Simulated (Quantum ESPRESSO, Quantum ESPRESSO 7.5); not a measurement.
**ordered Ga(1-x)Al(x)N in the cubic cell, stepped through the share x of Al**

Aim: how the results for ordered Ga(1-x)Al(x)N in the cubic cell change with the share x of Al.

Calculated with Quantum ESPRESSO 7.5; plane-wave DFT, LDA, GBRV ultrasoft pseudopotentials.

### 1. Set-up

It takes space group F-43m (No. 216, cubic). The conventional cell has a = 4.468 Å, b = 4.468 Å, c = 4.468 Å, α = 90.00°, β = 90.00°, γ = 90.00°. Nearest to Ga lie 4 N at 1.93 Å. N has 4 Ga at 1.93 Å nearest. Farther neighbours and most contacts between anions are not listed.

Set-up: Conventional cubic cells; the three axes and the atoms relax, the angles stay right. pwcond (ikind = 0) gives the complex bands along [001] at three points across. Fixed occupations.

### 2. Variable-cell relaxation, 0

What the set-up leaves free in this member is relaxed.

Input file m0.relax.in:

```
&control
  prefix = 'm0.relax'
  outdir = './out'
  pseudo_dir = './pseudo'
  nstep = 60
  forc_conv_thr = 0.0004
  calculation = 'vc-relax'
/
&system
  ibrav = 0
  nat = 8
  ntyp = 2
  ecutwfc = 50
  ecutrho = 250
  occupations = 'fixed'
/
&electrons
  conv_thr = 1e-10
  mixing_beta = 0.6
  electron_maxstep = 120
/
&ions
/
&cell
  cell_dofree = 'xyz'
  press_conv_thr = 0.3
/
ATOMIC_SPECIES
  Ga  69.7230  ga_lda_v1.4.uspp.F.UPF
  N   14.0070  n_lda_v1.2.uspp.F.UPF
CELL_PARAMETERS angstrom
  4.46810000000000 0.00000000000000 0.00000000000000
  0.00000000000000 4.46810000000000 0.00000000000000
  0.00000000000000 0.00000000000000 4.46810000000000
ATOMIC_POSITIONS crystal
  Ga  0.000000000000 0.000000000000 0.000000000000
  Ga  0.500000000000 0.500000000000 0.000000000000
  Ga  0.500000000000 0.000000000000 0.500000000000
  Ga  0.000000000000 0.500000000000 0.500000000000
  N   0.250000000000 0.250000000000 0.250000000000
  N   0.750000000000 0.750000000000 0.250000000000
  N   0.750000000000 0.250000000000 0.750000000000
  N   0.250000000000 0.750000000000 0.750000000000
K_POINTS automatic
  4 4 4 0 0 0
```

Launch:

```
> OMP_NUM_THREADS=1 mpirun -n 4 pw.x -nk 4 -in m0.relax.in > m0.relax.out
```

The program printed:

```text
Program PWSCF v.7.5 starts
[citation notice left out]

     Parallel version (MPI & OpenMP), running on       4 processor cores
     Number of MPI processes:                 4
     Threads/MPI process:                     1

     MPI processes distributed on     1 nodes
[...]
Current dimensions of program PWSCF are:
     Max number of different atomic species (ntypx) = 10
     Max number of k-points (npk) =  40000
     Max angular momentum in pseudopotentials (lmaxx) =  4
     Found identity + ( -0.5000 -0.5000  0.0000) symmetry
     This is a supercell, fractional translations are disabled
     Message from routine setup:
     using ibrav=0 with symmetry is DISCOURAGED, use correct ibrav instead

     K-points division:     npool     =       4
     Subspace diagonalization in iterative solution of the eigenvalue problem:
     a serial algorithm will be used

     G-vector sticks info
     --------------------
     sticks:   dense  smooth     PW     G-vecs:    dense   smooth      PW
     Sum        1425    1129    341                40243    28671    4697

     Using Slab Decomposition

     bravais-lattice index     =            0
     lattice parameter (alat)  =       8.4435  a.u.
     unit-cell volume          =     601.9567 (a.u.)^3
     number of atoms/cell      =            8
     number of atomic types    =            2
     number of electrons       =        96.00
     number of Kohn-Sham states=           48
     kinetic-energy cutoff     =      50.0000  Ry
     charge density cutoff     =     250.0000  Ry
     scf convergence threshold =      1.0E-10
     mixing beta               =       0.6000
     number of iterations used =            8  plain     mixing
     energy convergence thresh.=      1.0E-04
     force convergence thresh. =      4.0E-04
     press convergence thresh. =      3.0E-01
     Exchange-correlation= SLA  PZ   NOGX NOGC
                           (   1   1   0   0   0   0   0)
     nstep                     =           60

     celldm(1)=   8.443485  celldm(2)=   0.000000  celldm(3)=   0.000000
     celldm(4)=   0.000000  celldm(5)=   0.000000  celldm(6)=   0.000000

     crystal axes: (cart. coord. in units of alat)
               a(1) = (   1.000000   0.000000   0.000000 )
               a(2) = (   0.000000   1.000000   0.000000 )
               a(3) = (   0.000000   0.000000   1.000000 )

     reciprocal axes: (cart. coord. in units 2 pi/alat)
               b(1) = (  1.000000  0.000000  0.000000 )
               b(2) = (  0.000000  1.000000  0.000000 )
               b(3) = (  0.000000  0.000000  1.000000 )

     PseudoPot. # 1 for Ga read from file:
     ./pseudo/ga_lda_v1.4.uspp.F.UPF
     Pseudo is Ultrasoft + core correction, Zval = 19.0
     Generated by new atomic code, or converted to UPF format
     Using radial grid of  871 points,  6 beta functions with:
                l(1) =   0
                l(2) =   0
                l(3) =   1
                l(4) =   1
                l(5) =   2
                l(6) =   2
     Q(r) pseudized with  8 coefficients,  rinner =    1.250   1.250   1.250
                                                       1.250   1.250

     PseudoPot. # 2 for N  read from file:
     ./pseudo/n_lda_v1.2.uspp.F.UPF
     Pseudo is Ultrasoft + core correction, Zval =  5.0
     Generated by new atomic code, or converted to UPF format
     Using radial grid of  729 points,  4 beta functions with:
                l(1) =   0
                l(2) =   0
                l(3) =   1
                l(4) =   1
     Q(r) pseudized with  8 coefficients,  rinner =    0.900   0.900   0.900

     atomic species   valence    mass     pseudopotential
     Ga               19.00    69.72300     Ga( 1.00)
     N                 5.00    14.00700     N ( 1.00)

     24 Sym. Ops. (no inversion) found

   Cartesian axes

     site n.     atom                  positions (alat units)
         1        Ga     tau(   1) = (   0.0000000   0.0000000   0.0000000  )
         2        Ga     tau(   2) = (   0.5000000   0.5000000   0.0000000  )
         3        Ga     tau(   3) = (   0.5000000   0.0000000   0.5000000  )
         4        Ga     tau(   4) = (   0.0000000   0.5000000   0.5000000  )
         5        N      tau(   5) = (   0.2500000   0.2500000   0.2500000  )
         6        N      tau(   6) = (   0.7500000   0.7500000   0.2500000  )
         7        N      tau(   7) = (   0.7500000   0.2500000   0.7500000  )
         8        N      tau(   8) = (   0.2500000   0.7500000   0.7500000  )

     number of k points=    10
                       cart. coord. in units 2pi/alat
        k(    1) = (   0.0000000   0.0000000   0.0000000), wk =   0.0312500
        k(    2) = (   0.0000000   0.0000000   0.2500000), wk =   0.1875000
        k(    3) = (   0.0000000   0.0000000  -0.5000000), wk =   0.0937500
        k(    4) = (   0.0000000   0.2500000   0.2500000), wk =   0.3750000
        k(    5) = (   0.0000000   0.2500000  -0.5000000), wk =   0.3750000
        k(    6) = (   0.0000000  -0.5000000  -0.5000000), wk =   0.0937500
        k(    7) = (   0.2500000   0.2500000   0.2500000), wk =   0.2500000
        k(    8) = (   0.2500000   0.2500000  -0.5000000), wk =   0.3750000
        k(    9) = (   0.2500000  -0.5000000  -0.5000000), wk =   0.1875000
        k(   10) = (  -0.5000000  -0.5000000  -0.5000000), wk =   0.0312500

     Dense  grid:    40243 G-vectors     FFT dimensions: (  45,  45,  45)

     Smooth grid:    28671 G-vectors     FFT dimensions: (  40,  40,  40)

     Estimated max dynamical RAM per process >      76.53 MB

     Estimated total dynamical RAM >     276.63 MB

     Initial potential from superposition of free atoms

     starting charge      92.0000, renormalised to      96.0000
     Starting wfcs are   64 randomized atomic wfcs

     total cpu time spent up to now is        1.7 secs

     per-process dynamical memory:    49.4 Mb

     Self-consistent Calculation

     iteration #  1     ecut=    50.00 Ry     beta= 0.60
     Davidson diagonalization with overlap
     ethr =  1.00E-02,  avg # of iterations =  2.7

     total cpu time spent up to now is        3.4 secs

     total energy              =   -1730.23963829 Ry
     estimated scf accuracy    <      20.03714222 Ry

     iteration #  2     ecut=    50.00 Ry     beta= 0.60
[...]
total energy              =   -1739.39641659 Ry
     estimated scf accuracy    <      11.08915339 Ry

     iteration #  3     ecut=    50.00 Ry     beta= 0.60
[...]
total energy              =   -1740.80977136 Ry
[...]
l(3) =   1
                l(4) =   1
     Q(r) pseudized with  8 coefficients,  rinner =    0.900   0.900   0.900

     atomic species   valence    mass     pseudopotential
     Ga               19.00    69.72300     Ga( 1.00)
     N                 5.00    14.00700     N ( 1.00)

     24 Sym. Ops. (no inversion) found

   Cartesian axes

     site n.     atom                  positions (alat units)
         1        Ga     tau(   1) = (   0.0000000   0.0000000   0.0000000  )
         2        Ga     tau(   2) = (   0.4990345   0.4990345   0.0000000  )
         3        Ga     tau(   3) = (   0.4990345   0.0000000   0.4990345  )
         4        Ga     tau(   4) = (   0.0000000   0.4990345   0.4990345  )
         5        N      tau(   5) = (   0.2495169   0.2495169   0.2495169  )
         6        N      tau(   6) = (   0.7485520   0.7485520   0.2495169  )
         7        N      tau(   7) = (   0.7485520   0.2495169   0.7485520  )
         8        N      tau(   8) = (   0.2495169   0.7485520   0.7485520  )

     number of k points=    10
                       cart. coord. in units 2pi/alat
        k(    1) = (   0.0000000   0.0000000   0.0000000), wk =   0.0312500
        k(    2) = (   0.0000000   0.0000000   0.2504837), wk =   0.1875000
        k(    3) = (   0.0000000   0.0000000  -0.5009674), wk =   0.0937500
        k(    4) = (   0.0000000   0.2504837   0.2504837), wk =   0.3750000
        k(    5) = (   0.0000000   0.2504837  -0.5009674), wk =   0.3750000
        k(    6) = (   0.0000000  -0.5009674  -0.5009674), wk =   0.0937500
        k(    7) = (   0.2504837   0.2504837   0.2504837), wk =   0.2500000
        k(    8) = (   0.2504837   0.2504837  -0.5009674), wk =   0.3750000
        k(    9) = (   0.2504837  -0.5009674  -0.5009674), wk =   0.1875000
        k(   10) = (  -0.5009674  -0.5009674  -0.5009674), wk =   0.0312500

     Dense  grid:    39847 G-vectors     FFT dimensions: (  45,  45,  45)

     Smooth grid:    28425 G-vectors     FFT dimensions: (  40,  40,  40)

     Estimated max dynamical RAM per process >      76.56 MB

     Estimated total dynamical RAM >     277.07 MB

     Initial potential from superposition of free atoms

     starting charge      92.0000, renormalised to      96.0000
     Starting wfcs are   64 randomized atomic wfcs

     total cpu time spent up to now is       52.1 secs

     per-process dynamical memory:    67.0 Mb

     Self-consistent Calculation

     iteration #  1     ecut=    50.00 Ry     beta= 0.60
     Davidson diagonalization with overlap
     ethr =  1.00E-06,  avg # of iterations = 12.2

     total cpu time spent up to now is       57.2 secs

     total energy              =   -1728.11473857 Ry
     estimated scf accuracy    <      22.77405430 Ry

[...]
iteration # 14     ecut=    50.00 Ry     beta= 0.60
[...]
End of self-consistent calculation

          k = 0.0000 0.0000 0.0000 (  3575 PWs)   bands (ev):

   -81.3211 -81.3211 -81.3211 -81.3201 -81.3201 -81.3201 -81.3201 -81.3201
   -81.3201 -81.3196 -81.3196 -81.3196  -5.0908  -3.9180  -3.9180  -3.9180
    -2.5423  -2.5423  -2.5423  -2.4572  -2.4572  -2.4572  -2.2056  -2.2056
    -2.2056  -2.2056  -2.2056  -2.2056  -2.1855  -2.1855  -2.1006  -2.1006
    -2.1006  -0.3528  -0.3528  -0.3528   4.6466   4.6466   4.6466   8.1513
     8.1513   8.1513   8.1513   8.1513   8.1513  11.0007  11.0007  11.0007

          k = 0.0000 0.0000 0.2505 (  3575 PWs)   bands (ev):

   -81.3210 -81.3210 -81.3209 -81.3204 -81.3204 -81.3202 -81.3202 -81.3200
   -81.3200 -81.3199 -81.3197 -81.3197  -4.8464  -3.9922  -3.9155  -3.9155
    -2.4985  -2.4985  -2.4886  -2.4250  -2.4229  -2.4229  -2.2820  -2.2820
    -2.2610  -2.2610  -2.2015  -2.2015  -2.2011  -2.1731  -2.1258  -2.1258
    -2.1130  -1.0820  -0.1873  -0.1873   4.8308   4.8308   5.6652   7.6083
     7.6083   7.6523   7.6523   8.5064   8.5064   9.5592  10.4960  10.4960

          k = 0.0000 0.0000-0.5010 (  3546 PWs)   bands (ev):

   -81.3207 -81.3207 -81.3206 -81.3206 -81.3202 -81.3202 -81.3201 -81.3201
   -81.3198 -81.3198 -81.3198 -81.3198  -4.3224  -4.3223  -3.9130  -3.9130
    -2.3855  -2.3855  -2.3855  -2.3855  -2.3830  -2.3830  -2.3731  -2.3731
    -2.3499  -2.3499  -2.1782  -2.1782  -2.1757  -2.1757  -2.1431  -2.1431
    -2.0132  -2.0132  -0.0243  -0.0243   5.0811   5.0811   7.1200   7.1200
     7.1474   7.1474   7.5705   7.5705   9.4308   9.4308   9.4309   9.4309

          k = 0.0000 0.2505 0.2505 (  3585 PWs)   bands (ev):

   -81.3209 -81.3209 -81.3209 -81.3205 -81.3203 -81.3203 -81.3201 -81.3201
   -81.3201 -81.3200 -81.3198 -81.3198  -4.6464  -3.9806  -3.9806  -3.9269
    -2.4920  -2.4817  -2.4187  -2.3970  -2.3970  -2.3516  -2.3359  -2.3359
    -2.2586  -2.2573  -2.2470  -2.2470  -2.2042  -2.1580  -2.1434  -2.1275
    -2.1275  -0.8243  -0.8243  -0.1621   4.9054   5.4356   5.4356   6.5211
     7.8401   7.8401   8.3015   8.4652   8.4652   8.7091   9.9171  10.7800

          k = 0.0000 0.2505-0.5010 (  3576 PWs)   bands (ev):

   -81.3207 -81.3207 -81.3206 -81.3206 -81.3204 -81.3204 -81.3201 -81.3201
   -81.3200 -81.3200 -81.3198 -81.3198  -4.2389  -4.2389  -3.9537  -3.9537
    -2.4289  -2.4289  -2.4106  -2.4106  -2.4066  -2.4066  -2.3350  -2.3350
    -2.2820  -2.2820  -2.2120  -2.2120  -2.1734  -2.1734  -2.1558  -2.1558
    -1.7809  -1.7809  -0.3582  -0.3582   5.0189   5.0189   6.7103   6.7103
     6.7724   6.7724   8.6971   8.6971   8.7653   8.7654   9.8935   9.8935

          k = 0.0000-0.5010-0.5010 (  3556 PWs)   bands (ev):

   -81.3207 -81.3206 -81.3206 -81.3206 -81.3203 -81.3203 -81.3203 -81.3203
   -81.3198 -81.3198 -81.3198 -81.3198  -4.0750  -4.0750  -4.0750  -4.0750
    -2.4347  -2.4347  -2.4347  -2.4347  -2.3779  -2.3779  -2.3779  -2.3779
    -2.2026  -2.2026  -2.2026  -2.2026  -2.2009  -2.2009  -2.2009  -2.2009
    -1.1308  -1.1308  -1.1308  -1.1308   5.5405   5.5405   5.5405   5.5405
     7.5653   7.5653   7.5653   7.5653   9.9140   9.9140   9.9140   9.9140

[...]
highest occupied level (ev):    11.0007

!    total energy              =   -1740.86500339 Ry
     estimated scf accuracy    <          2.2E-13 Ry

     The total energy is the sum of the following terms:
     one-electron contribution =   -1333.24416449 Ry
     hartree contribution      =     717.72125126 Ry
     xc contribution           =    -212.99677608 Ry
     ewald contribution        =    -912.34531408 Ry

     convergence has been achieved in  14 iterations

     Forces acting on atoms (cartesian axes, Ry/au):

     atom    1 type  1   force =     0.00000000    0.00000000    0.00000000
     atom    2 type  1   force =     0.00000000    0.00000000    0.00000000
     atom    3 type  1   force =     0.00000000    0.00000000    0.00000000
     atom    4 type  1   force =     0.00000000    0.00000000    0.00000000
     atom    5 type  2   force =    -0.00000040   -0.00000040   -0.00000040
     atom    6 type  2   force =     0.00000040    0.00000040   -0.00000040
     atom    7 type  2   force =     0.00000040   -0.00000040    0.00000040
     atom    8 type  2   force =    -0.00000040    0.00000040    0.00000040

     Total force =     0.000001     Total SCF correction =     0.000000
     SCF correction compared to forces is large: reduce conv_thr to get better values

     Computing stress (Cartesian axis) and pressure

          total   stress  (Ry/bohr**3)                   (kbar)     P=       -0.13
  -0.00000091   0.00000000   0.00000000           -0.13        0.00        0.00
   0.00000000  -0.00000091   0.00000000            0.00       -0.13        0.00
   0.00000000   0.00000000  -0.00000091            0.00        0.00       -0.13

[...]
=------------------------------------------------------------------------------=
   JOB DONE.
=------------------------------------------------------------------------------=
```

It took 81 s on 4 MPI ranks of Arm Neoverse N1, shared host; peak memory 0.44 GiB.

The steps of the relaxation:

| step | energy less that of the first step (eV) | largest force (eV/Å) | volume (Å³) |
| --- | --- | --- | --- |
| 1 | 0.0000 | 0.0001 | 89.20 |
| 2 | -0.0019 | 0.0000 | 88.67 |
| 3 | -0.0019 | 0.0000 | 88.69 |
| 4 | -0.0008 | 0.0000 | 88.69 |

| conventional cell, symmetrised | before | after | change |
| --- | --- | --- | --- |
| a (Å) | 4.468 | 4.459 | -0.2 % |
| b (Å) | 4.468 | 4.459 | -0.2 % |
| c (Å) | 4.468 | 4.459 | -0.2 % |
| volume (Å³/atom) | 11.15 | 11.09 | -0.6 % |

 The last row is no step: it is a fresh SCF in the final cell with a new plane-wave basis, +1 meV from the row before.

Numbers from this step:

| Quantity | Value |
| --- | --- |
| free energy | -23685.6750 eV |
| valence top, on the run's zero | 11.00 eV |

(Part 1 of 7 ends here.)

[Logs are printed without paths, hosts, clocks, repeated set-up lines and the standing remarks that a program may print on its own settings, such as how far it seeks lower states.]

[Hosts, paths, dates, database ids (printed as entryN), source tags and the programs' standing remarks are cut or masked in the printed files.]

[Maps of the electrostatic potential energy from the unnamed code leave out the sawtooth potential of an applied field or a dipole correction, so their vacuum need not be flat; planar profiles and work functions include it.]
